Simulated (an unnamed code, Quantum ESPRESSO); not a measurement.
# Mode couplings of AlAu in the L11 ordering in a second program, part 2 of 6

Each step names its level of theory.

So far. Step 2 (Tight relaxation): The largest force is now zero by symmetry and the largest stress component 1.1e-4 GPa. Step 3 (Second program, ground state): With these potentials, mesh and smearing the cell is at -0.35 GPa. The relaxed cell has a = 3.162, c = 12.045 Å (conventional setting).

The structure was built from a prototype and need not be the compound's stable phase.

## 4. Second program, linear response: Methfessel–Paxton smearing of 0.2 eV

Level of this step: DFT PBE, scalar-relativistic, plane waves, GBRV ultrasoft pseudopotentials (Quantum ESPRESSO).

ph.x gives each mode's frequency and linewidth; λ of a mode follows from Gaussian double-delta sums over the k mesh, here at four widths.

The input, ph.in:

```
phonons and couplings
&inputph
   prefix = 'x'
   outdir = './tmp'
   tr2_ph = 1.0d-15
   fildyn = 'x.dyn'
   fildvscf = 'dvscf'
   ldisp = .true.
   nq1 = 2
   nq2 = 2
   nq3 = 2
   electron_phonon = 'simple'
   el_ph_ngauss = 0
   el_ph_sigma = 0.00734986
   el_ph_nsigma = 4
   alpha_mix(1) = 0.5
   amass(1) = 26.9815
   amass(2) = 196.9666
/
```

Launch:

```bash
> OMP_NUM_THREADS=1 mpirun -n 4 ph.x -nk 4 -in ph.in > ph.x.log
```

Output:

```text
[banner, memory and clock lines left out]
Program PHONON v.7.5

     ./tmp/x.save/

     IMPORTANT: XC functional enforced from input :
     Exchange-correlation= PBE
                           (   1   4   3   4   0   0   0)
     Any further DFT definition will be discarded
     Please, verify this is what you really want

     G-vector sticks info

     Reading collected, re-writing distributed wavefunctions in ./tmp/

     Dynamical matrices for ( 2, 2, 2)  uniform grid of q-points
     (   4 q-points):
       N         xq(1)         xq(2)         xq(3)
       1   0.000000000   0.000000000   0.000000000
       2   0.223035041   0.223035041  -0.763191089
       3   0.446070081  -0.540156048  -0.540156048
       4  -0.317121007  -0.317121007  -0.317121007

     Number and degeneracy of irreps per q-point
       N         xq(1)         xq(2)         xq(3)   N irreps
       1   0.000000000   0.000000000   0.000000000       4
        1   1   2   2
       2   0.223035041   0.223035041  -0.763191089       6
     No degeneracy
       3   0.446070081  -0.540156048  -0.540156048       6
     No degeneracy
       4  -0.317121007  -0.317121007  -0.317121007       4
        1   2   1   2

     Saving dvscf to file. Distribute only q points, not irreducible representations.

     Calculation of q =    0.0000000   0.0000000   0.0000000

     phonons and couplings

     bravais-lattice index     =            0
     lattice parameter (alat)  =       8.3350  a.u.
     unit-cell volume          =     234.6637 (a.u.)^3
     number of atoms/cell      =            2
     number of atomic types    =            2
     kinetic-energy cut-off    =      45.0000  Ry
     charge density cut-off    =     360.0000  Ry
     convergence threshold     =      1.0E-15
     beta                      =       0.5000
     number of iterations used =            4
     Exchange-correlation= PBE
                           (   1   4   3   4   0   0   0)

     celldm(1)=    8.33498  celldm(2)=    0.00000  celldm(3)=    0.00000
     celldm(4)=    0.00000  celldm(5)=    0.00000  celldm(6)=    0.00000

     crystal axes: (cart. coord. in units of alat)
               a(1) = (  0.8636  0.3566  0.3566 )
               a(2) = (  0.3566  0.8636  0.3566 )
               a(3) = (  0.3566  0.3566  0.8636 )

     reciprocal axes: (cart. coord. in units 2 pi/alat)
               b(1) = (  1.5264 -0.4461 -0.4461 )
               b(2) = ( -0.4461  1.5264 -0.4461 )
               b(3) = ( -0.4461 -0.4461  1.5264 )

     Atoms inside the unit cell:

     Cartesian axes

     site n.  atom      mass           positions (alat units)
        1  Al     26.9815   tau(    1) = (    0.00000    0.00000    0.00000  )
        2  Au    196.9666   tau(    2) = (    0.78834    0.78834    0.78834  )

     Computing dynamical matrix for
                    q = (   0.0000000   0.0000000   0.0000000 )

     13 Sym.Ops. (with q -> -q+G )

     G cutoff =  633.5080  (  27009 G-vectors)     FFT grid: ( 54, 54, 54)
     G cutoff =  316.7540  (   9537 G-vectors)  smooth grid: ( 36, 36, 36)

     number of k points=    65  Methfessel-Paxton smearing, width (Ry)=  0.0147

     PseudoPot. # 1 for Al read from file:
     ./pseudo/Al.upf
     Pseudo is Ultrasoft + core correction, Zval =  3.0
     Using radial grid of  893 points,  3 beta functions with:
                l(1) =   0
                l(2) =   1
                l(3) =   2
     Q(r) pseudized with  8 coefficients,  rinner =    0.900   0.900   0.900
                                                       0.900   0.900

     PseudoPot. # 2 for Au read from file:
     ./pseudo/Au.upf
     Pseudo is Ultrasoft + core correction, Zval = 11.0
     Using radial grid of  985 points,  7 beta functions with:
                l(1) =   0
                l(2) =   0
                l(3) =   1
                l(4) =   1
                l(5) =   2
                l(6) =   2
                l(7) =   3
     Q(r) pseudized with  6 coefficients,  rinner =    1.900   1.900   1.900
                                                       1.900   1.900   1.900
                                                       1.900

     Mode symmetry, D_3d (-3m)  point group:

     Atomic displacements:
     There are    4 irreducible representations

     Representation     1      1 modes -  To be done

     Representation     2      1 modes -  To be done

     Representation     3      2 modes -  To be done

     Representation     4      2 modes -  To be done

     Alpha used in Ewald sum =   2.8000

     Representation #   1 mode #   1

     Self-consistent Calculation

     Pert. #  1: Fermi energy shift (Ry) =     0.0000E+00     0.0000E+00

      thresh= 1.000E-02 alpha_mix =  0.500 |ddv_scf|^2 =  4.097E-07

     Pert. #  1: Fermi energy shift (Ry) =     0.0000E+00     0.0000E+00

      thresh= 6.401E-05 alpha_mix =  0.500 |ddv_scf|^2 =  8.006E-08

     Pert. #  1: Fermi energy shift (Ry) =     0.0000E+00     0.0000E+00

      thresh= 2.829E-05 alpha_mix =  0.500 |ddv_scf|^2 =  5.947E-09

     Pert. #  1: Fermi energy shift (Ry) =     0.0000E+00     0.0000E+00

      thresh= 7.712E-06 alpha_mix =  0.500 |ddv_scf|^2 =  2.065E-11

     Pert. #  1: Fermi energy shift (Ry) =     0.0000E+00     0.0000E+00

      thresh= 4.544E-07 alpha_mix =  0.500 |ddv_scf|^2 =  8.844E-13

     Pert. #  1: Fermi energy shift (Ry) =     0.0000E+00     0.0000E+00

      thresh= 9.404E-08 alpha_mix =  0.500 |ddv_scf|^2 =  2.759E-14

     Pert. #  1: Fermi energy shift (Ry) =     0.0000E+00     0.0000E+00

      thresh= 1.661E-08 alpha_mix =  0.500 |ddv_scf|^2 =  5.086E-16

     End of self-consistent calculation

     Convergence has been achieved

     Representation #   2 mode #   2

     Self-consistent Calculation

     Pert. #  1: Fermi energy shift (Ry) =     8.6165E-27     5.0154E-37

      thresh= 1.000E-02 alpha_mix =  0.500 |ddv_scf|^2 =  1.955E-05

     Pert. #  1: Fermi energy shift (Ry) =     5.5145E-25     6.2693E-38

      thresh= 4.422E-04 alpha_mix =  0.500 |ddv_scf|^2 =  3.569E-06

     Pert. #  1: Fermi energy shift (Ry) =     0.0000E+00    -3.1347E-38

      thresh= 1.889E-04 alpha_mix =  0.500 |ddv_scf|^2 =  5.892E-09

     Pert. #  1: Fermi energy shift (Ry) =    -3.4466E-26     4.8979E-40

      thresh= 7.676E-06 alpha_mix =  0.500 |ddv_scf|^2 =  3.572E-10

     Pert. #  1: Fermi energy shift (Ry) =     6.7316E-29    -1.2245E-40

      thresh= 1.890E-06 alpha_mix =  0.500 |ddv_scf|^2 =  1.106E-11

     Pert. #  1: Fermi energy shift (Ry) =     0.0000E+00    -6.1224E-41

      thresh= 3.326E-07 alpha_mix =  0.500 |ddv_scf|^2 =  8.976E-13

     Pert. #  1: Fermi energy shift (Ry) =    -2.6926E-28     3.0612E-41

[...]
./pseudo/Au.upf
     Pseudo is Ultrasoft + core correction, Zval = 11.0
     Using radial grid of  985 points,  7 beta functions with:
[...]
Q(r) pseudized with  6 coefficients,  rinner =    1.900   1.900   1.900
                                                       1.900   1.900   1.900
                                                       1.900

     atomic species   valence    mass     pseudopotential
     Al                3.00    26.98150     Al( 1.00)
     Au               11.00   196.96660     Au( 1.00)

     12 Sym. Ops., with inversion, found

   Cartesian axes

     site n.     atom                  positions (alat units)
         1        Al     tau(   1) = (   0.0000000   0.0000000   0.0000000  )
         2        Au     tau(   2) = (   0.7883426   0.7883426   0.7883426  )

     number of k points=   130  Methfessel-Paxton smearing, width (Ry)=  0.0147

     Number of k-points >= 100: set verbosity='high' to print them.

     Dense  grid:    27009 G-vectors     FFT dimensions: (  54,  54,  54)

     Smooth grid:     9537 G-vectors     FFT dimensions: (  36,  36,  36)

     The potential is recalculated from file :
     ./tmp/_ph0/x.q_4/x.save/charge-density

     Starting wfcs are   13 atomic +    3 random wfcs

     Band Structure Calculation
     Davidson diagonalization with overlap

     ethr =  7.14E-11,  avg # of iterations = 19.1

     End of band structure calculation

     Number of k-points >= 100: set verbosity='high' to print the bands.

     the Fermi energy is    11.4389 ev

     Writing config to output data dir ./tmp/_ph0/x.q_4/x.save/ :
     XML data file

     phonons and couplings

     bravais-lattice index     =            0
     lattice parameter (alat)  =       8.3350  a.u.
     unit-cell volume          =     234.6637 (a.u.)^3
     number of atoms/cell      =            2
     number of atomic types    =            2
     kinetic-energy cut-off    =      45.0000  Ry
     charge density cut-off    =     360.0000  Ry
     convergence threshold     =      1.0E-15
     beta                      =       0.5000
     number of iterations used =            4
     Exchange-correlation= PBE
                           (   1   4   3   4   0   0   0)

     celldm(1)=    8.33498  celldm(2)=    0.00000  celldm(3)=    0.00000
     celldm(4)=    0.00000  celldm(5)=    0.00000  celldm(6)=    0.00000

     crystal axes: (cart. coord. in units of alat)
               a(1) = (  0.8636  0.3566  0.3566 )
               a(2) = (  0.3566  0.8636  0.3566 )
               a(3) = (  0.3566  0.3566  0.8636 )

     reciprocal axes: (cart. coord. in units 2 pi/alat)
               b(1) = (  1.5264 -0.4461 -0.4461 )
               b(2) = ( -0.4461  1.5264 -0.4461 )
               b(3) = ( -0.4461 -0.4461  1.5264 )

     Atoms inside the unit cell:

     Cartesian axes

     site n.  atom      mass           positions (alat units)
        1  Al     26.9815   tau(    1) = (    0.00000    0.00000    0.00000  )
        2  Au    196.9666   tau(    2) = (    0.78834    0.78834    0.78834  )

     Computing dynamical matrix for
                    q = (  -0.3171210  -0.3171210  -0.3171210 )

     13 Sym.Ops. (with q -> -q+G )

     G cutoff =  633.5080  (  27009 G-vectors)     FFT grid: ( 54, 54, 54)
     G cutoff =  316.7540  (   9537 G-vectors)  smooth grid: ( 36, 36, 36)

     number of k points=   130  Methfessel-Paxton smearing, width (Ry)=  0.0147

     PseudoPot. # 1 for Al read from file:
     ./pseudo/Al.upf
     Pseudo is Ultrasoft + core correction, Zval =  3.0
     Using radial grid of  893 points,  3 beta functions with:
[...]
l(3) =   2
     Q(r) pseudized with  8 coefficients,  rinner =    0.900   0.900   0.900
                                                       0.900   0.900

     PseudoPot. # 2 for Au read from file:
     ./pseudo/Au.upf
     Pseudo is Ultrasoft + core correction, Zval = 11.0
     Using radial grid of  985 points,  7 beta functions with:
                l(1) =   0
                l(2) =   0
                l(3) =   1
                l(4) =   1
                l(5) =   2
                l(6) =   2
                l(7) =   3
     Q(r) pseudized with  6 coefficients,  rinner =    1.900   1.900   1.900
                                                       1.900   1.900   1.900
                                                       1.900

     Mode symmetry, D_3d (-3m)  point group:

     Atomic displacements:
     There are    4 irreducible representations

     Representation     1      1 modes -  To be done

     Representation     2      2 modes -  To be done

     Representation     3      1 modes -  To be done

     Representation     4      2 modes -  To be done

     Alpha used in Ewald sum =   2.8000

     Representation #   1 mode #   1

     Self-consistent Calculation

[...]
End of self-consistent calculation

     Convergence has been achieved

     Representation #   2 modes #   2   3

     Self-consistent Calculation

[...]
End of self-consistent calculation

     Convergence has been achieved

     Representation #   3 mode #   4

     Self-consistent Calculation

[...]
thresh= 1.826E-08 alpha_mix =  0.500 |ddv_scf|^2 =  2.146E-15

      thresh= 4.632E-09 alpha_mix =  0.500 |ddv_scf|^2 =  2.124E-17

     End of self-consistent calculation

     Convergence has been achieved

     Representation #   4 modes #   5   6

     Self-consistent Calculation

      thresh= 1.000E-02 alpha_mix =  0.500 |ddv_scf|^2 =  1.460E-08

      thresh= 1.208E-05 alpha_mix =  0.500 |ddv_scf|^2 =  3.362E-09

      thresh= 5.799E-06 alpha_mix =  0.500 |ddv_scf|^2 =  6.976E-12

      thresh= 2.641E-07 alpha_mix =  0.500 |ddv_scf|^2 =  1.339E-13

      thresh= 3.659E-08 alpha_mix =  0.500 |ddv_scf|^2 =  8.221E-15

      thresh= 9.067E-09 alpha_mix =  0.500 |ddv_scf|^2 =  1.400E-16

     End of self-consistent calculation

     Convergence has been achieved

     Number of q in the star =    1
     List of q in the star:
          1  -0.317121007  -0.317121007  -0.317121007

     Diagonalizing the dynamical matrix

     q = (   -0.317121007  -0.317121007  -0.317121007 )

 **************************************************************************
     freq (    1) =       1.781406 [THz] =      59.421310 [cm-1]
     freq (    2) =       1.781406 [THz] =      59.421310 [cm-1]
     freq (    3) =       2.769656 [THz] =      92.385778 [cm-1]
     freq (    4) =       4.509005 [THz] =     150.404227 [cm-1]
     freq (    5) =       4.509005 [THz] =     150.404227 [cm-1]
     freq (    6) =       9.126259 [THz] =     304.419226 [cm-1]
 **************************************************************************

     Mode symmetry, D_3d (-3m)  point group:

     freq (   1-   2) =         59.4  [cm-1]   --> E_g  L_3
     freq (   3-   3) =         92.4  [cm-1]   --> A_1g L_1
     freq (   4-   5) =        150.4  [cm-1]   --> E_u  L_3'
     freq (   6-   6) =        304.4  [cm-1]   --> A_2u L_2'

     Gaussian Broadening:   0.007 Ry, ngauss=   0
     DOS =  4.537490 states/spin/Ry/Unit Cell at Ef= 11.425847 eV
     double delta at Ef =457.847149
[...]
Gaussian Broadening:   0.015 Ry, ngauss=   0
     DOS =  4.873983 states/spin/Ry/Unit Cell at Ef= 11.436749 eV
     double delta at Ef =174.551341
[...]
Gaussian Broadening:   0.022 Ry, ngauss=   0
     DOS =  4.839425 states/spin/Ry/Unit Cell at Ef= 11.433343 eV
     double delta at Ef =109.341118
[...]
lambda(    5)=  0.0167   gamma=    1.57 GHz
     lambda(    6)=  0.1334   gamma=   51.33 GHz

     Gaussian Broadening:   0.029 Ry, ngauss=   0
     DOS =  4.690861 states/spin/Ry/Unit Cell at Ef= 11.433795 eV
     double delta at Ef = 80.769080
     lambda(    1)=  0.1644   gamma=    2.34 GHz
     lambda(    2)=  0.1644   gamma=    2.34 GHz
     lambda(    3)=  0.0244   gamma=    0.84 GHz
     lambda(    4)=  0.0143   gamma=    1.30 GHz
     lambda(    5)=  0.0143   gamma=    1.30 GHz
     lambda(    6)=  0.0995   gamma=   37.14 GHz
```

This step gave:

| Item | Value |
| --- | --- |
| highest frequency, solved or plainly interpolated | 304.4 cm⁻¹ |
| omega log against width | 10.3, 11.1, 11.56, 12.23 meV, at widths 0.1 to 0.4 eV |

As ph.x prints them, no sum rule imposed; at the zone centre the sum is no linewidth. Double-delta sums:

```
  q1    q2    q3  star  mode  omega (meV)  lambda_q, sigma 0.1 eV  lambda_q, sigma 0.2 eV  lambda_q, sigma 0.3 eV  lambda_q, sigma 0.4 eV  half width at sigma 0.2 (meV)
   0     0     0     1     1      -0.8266                       0                       0                       0                       0                              0
   0     0     0     1     2      -0.8266                       0                       0                       0                       0                              0
   0     0     0     1     3      -0.2747                       0                       0                       0                       0                              0
   0     0     0     1     4        17.24                       0                       0                 1.00e-4                  0.0011                              0
   0     0     0     1     5        17.24                       0                       0                 1.00e-4                  0.0011                              0
   0     0     0     1     6        28.83                       0                       0                 3.00e-4                  0.0041                              0
   0     0  -0.5     3     1        6.812                  0.1439                  0.3055                  0.2482                  0.1974                        0.01596
   0     0  -0.5     3     2        8.854                  0.4991                  0.1811                  0.1164                  0.0961                        0.01596
   0     0  -0.5     3     3         12.2                  0.1793                  0.0762                  0.0701                  0.0604                        0.01278
   0     0  -0.5     3     4        19.14                  0.0566                  0.1591                  0.1429                  0.1185                        0.06559
   0     0  -0.5     3     5        27.92                  0.0216                   0.052                  0.0799                  0.1282                        0.04566
   0     0  -0.5     3     6        32.89                  0.0105                  0.0162                  0.0209                  0.0291                        0.01973
   0  -0.5  -0.5     3     1        6.148                  0.5302                  0.2036                  0.1701                  0.1485                       0.008644
   0  -0.5  -0.5     3     2        6.736                  0.0532                  0.0588                  0.0415                  0.0376                       0.003019
   0  -0.5  -0.5     3     3        7.716                  0.0166                  0.0254                  0.0258                  0.0295                       0.001696
   0  -0.5  -0.5     3     4        18.82                  0.3974                  0.1478                  0.1102                  0.0875                        0.05893
   0  -0.5  -0.5     3     5         27.2                  0.0943                  0.1073                  0.0867                  0.0835                        0.08933
   0  -0.5  -0.5     3     6        30.74                  0.0089                  0.0109                  0.0083                  0.0078                        0.01154
-0.5  -0.5  -0.5     1     1        7.367                   1.013                  0.3161                  0.1971                  0.1644                        0.01931
-0.5  -0.5  -0.5     1     2        7.367                   1.013                  0.3161                  0.1971                  0.1644                        0.01931
-0.5  -0.5  -0.5     1     3        11.45                  0.0662                  0.0251                  0.0239                  0.0244                       0.003722
-0.5  -0.5  -0.5     1     4        18.65                  0.0503                  0.0198                  0.0167                  0.0143                       0.007775
-0.5  -0.5  -0.5     1     5        18.65                  0.0503                  0.0198                  0.0167                  0.0143                       0.007775
-0.5  -0.5  -0.5     1     6        37.74                  0.4606                  0.2064                  0.1334                  0.0995                          0.331
```

Mean over the q mesh without its centre; few wavevectors enter, so none of the widths can be taken as converged. Coupling constant λ, lambda against Gaussian width:

```csv
Gaussian width (eV),"coupling constant λ, lambda"
0.100,1.24
0.200,0.705
0.300,0.564
0.400,0.508
```

λ runs from 1.24 at 0.1 eV to 0.508 at 0.4 eV.

(Part 2 of 6 ends here.)

[Logs are printed without paths, hosts, clocks, repeated set-up lines and the standing remarks that a program may print on its own settings, such as how far it seeks lower states.]

[Hosts, paths, dates, database ids (printed as entryN), source tags and the programs' standing remarks are cut or masked in the printed files.]
